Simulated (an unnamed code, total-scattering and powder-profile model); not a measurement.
# What does this PDF say?

The sample is crystalline SrTiP2. G(r) = 4πr[ρ(r) − ρ₀] is calculated in real space: each pair gives a Gaussian of variance (Ui + Uj)(1 − δ₂/r² + Qbroad²r²) and weight bi bj/⟨b⟩², damped by exp(−(Qdamp r)²/2) and cut at Qmax. Settings: X-ray weights (bi = Z), Uiso Sr 0.0077, Ti 0.0115, P 0.0122 Å², Qmax 20 Å⁻¹, Qdamp 0.02 Å⁻¹, Qbroad 0 Å⁻¹, δ₂ 1 Å², r up to 12.0 Å.

r in Å, G in Å⁻²: 1.00 -0.5, 1.20 -0.6, 1.40 -0.7, 1.60 -0.8, 1.80 -0.9, 2.00 -0.9, 2.20 -0.4, 2.40 0.4, 2.60 -0.8, 2.80 -1.0, 3.00 0.6, 3.20 -0.4, 3.40 -1.4, 3.60 -0.7, 3.80 0.8, 4.00 3.8, 4.20 3.7, 4.40 -0.2, 4.60 -1.5, 4.80 -0.9, 5.00 0.1, 5.20 -1.0, 5.40 -1.7, 5.60 -0.8, 5.80 0.1, 6.00 -0.6, 6.20 -0.7, 6.40 1.3, 6.60 0.8, 6.80 -0.9, 7.00 0.6, 7.20 1.5, 7.40 -0.4, 7.60 -1.2, 7.80 -0.3, 8.00 4.2, 8.20 3.2, 8.40 -1.0, 8.60 -2.7, 8.80 -2.2, 9.00 -1.5, 9.20 -1.9, 9.40 -0.9, 9.60 -1.1, 9.80 1.9, 10.00 3.9, 10.20 0.7, 10.40 -2.1, 10.60 0.1, 10.80 2.2, 11.00 3.4, 11.20 0.0, 11.40 -3.6, 11.60 -2.2, 11.80 2.3, 12.00 -0.9

**Question.** Assign the peaks at low r and give the coordination.

| maximum (Å) | G (Å⁻²) | heaviest pairs near it |
| --- | --- | --- |
| 2.37 | 0.4 | Ti–P 2.375 Å, 4 per Ti on average |
| 3.05 | 0.7 | Sr–P 3.049 Å, 4 per Sr on average |
| 4.10 | 4.8 | Sr–Ti 4.077 to 4.224 Å, 6 per Sr on average; Sr–Sr 4.077 Å, 4 per Sr on average; Ti–Ti 4.077 Å, 4 per Ti on average |

Weights bi bj/⟨b⟩² an atom pair: Sr–Sr 2.85, Sr–Ti 1.65, Sr–P 1.13, Ti–Ti 0.96, Ti–P 0.65, P–P 0.44.

Below the shortest distance G follows −4πρ₀r with ρ₀ = 0.0389 Å⁻³, a slope of -0.489 Å⁻³. The cut at Qmax adds ripples of period 2π/Qmax = 0.31 Å.

The structure:

Space group I-42d (no. 122), a = 6.9744 Å, c = 8.4478 Å.

```csv
site,atom,x,y,z
4a,Sr,0,1/2,1/4
4b,Ti,1/2,0,1/4
8d,P,1/4,0.8252,3/8
```

The structure is made up (other elements in a known structure type) and was relaxed with DFT (r2SCAN) in that symmetry; it need not be stable.

Run time: 3 min on 4 threads of Arm Neoverse V1, shared host (unnamed code, cell relaxation, r2SCAN, SrTiP2, 8 atoms, k-mesh 6×6×6, cutoff 500 eV).

[Logs are printed without paths, hosts, clocks, repeated set-up lines and the standing remarks that a program may print on its own settings, such as how far it seeks lower states.]

[A formula made up here can match a known compound.]
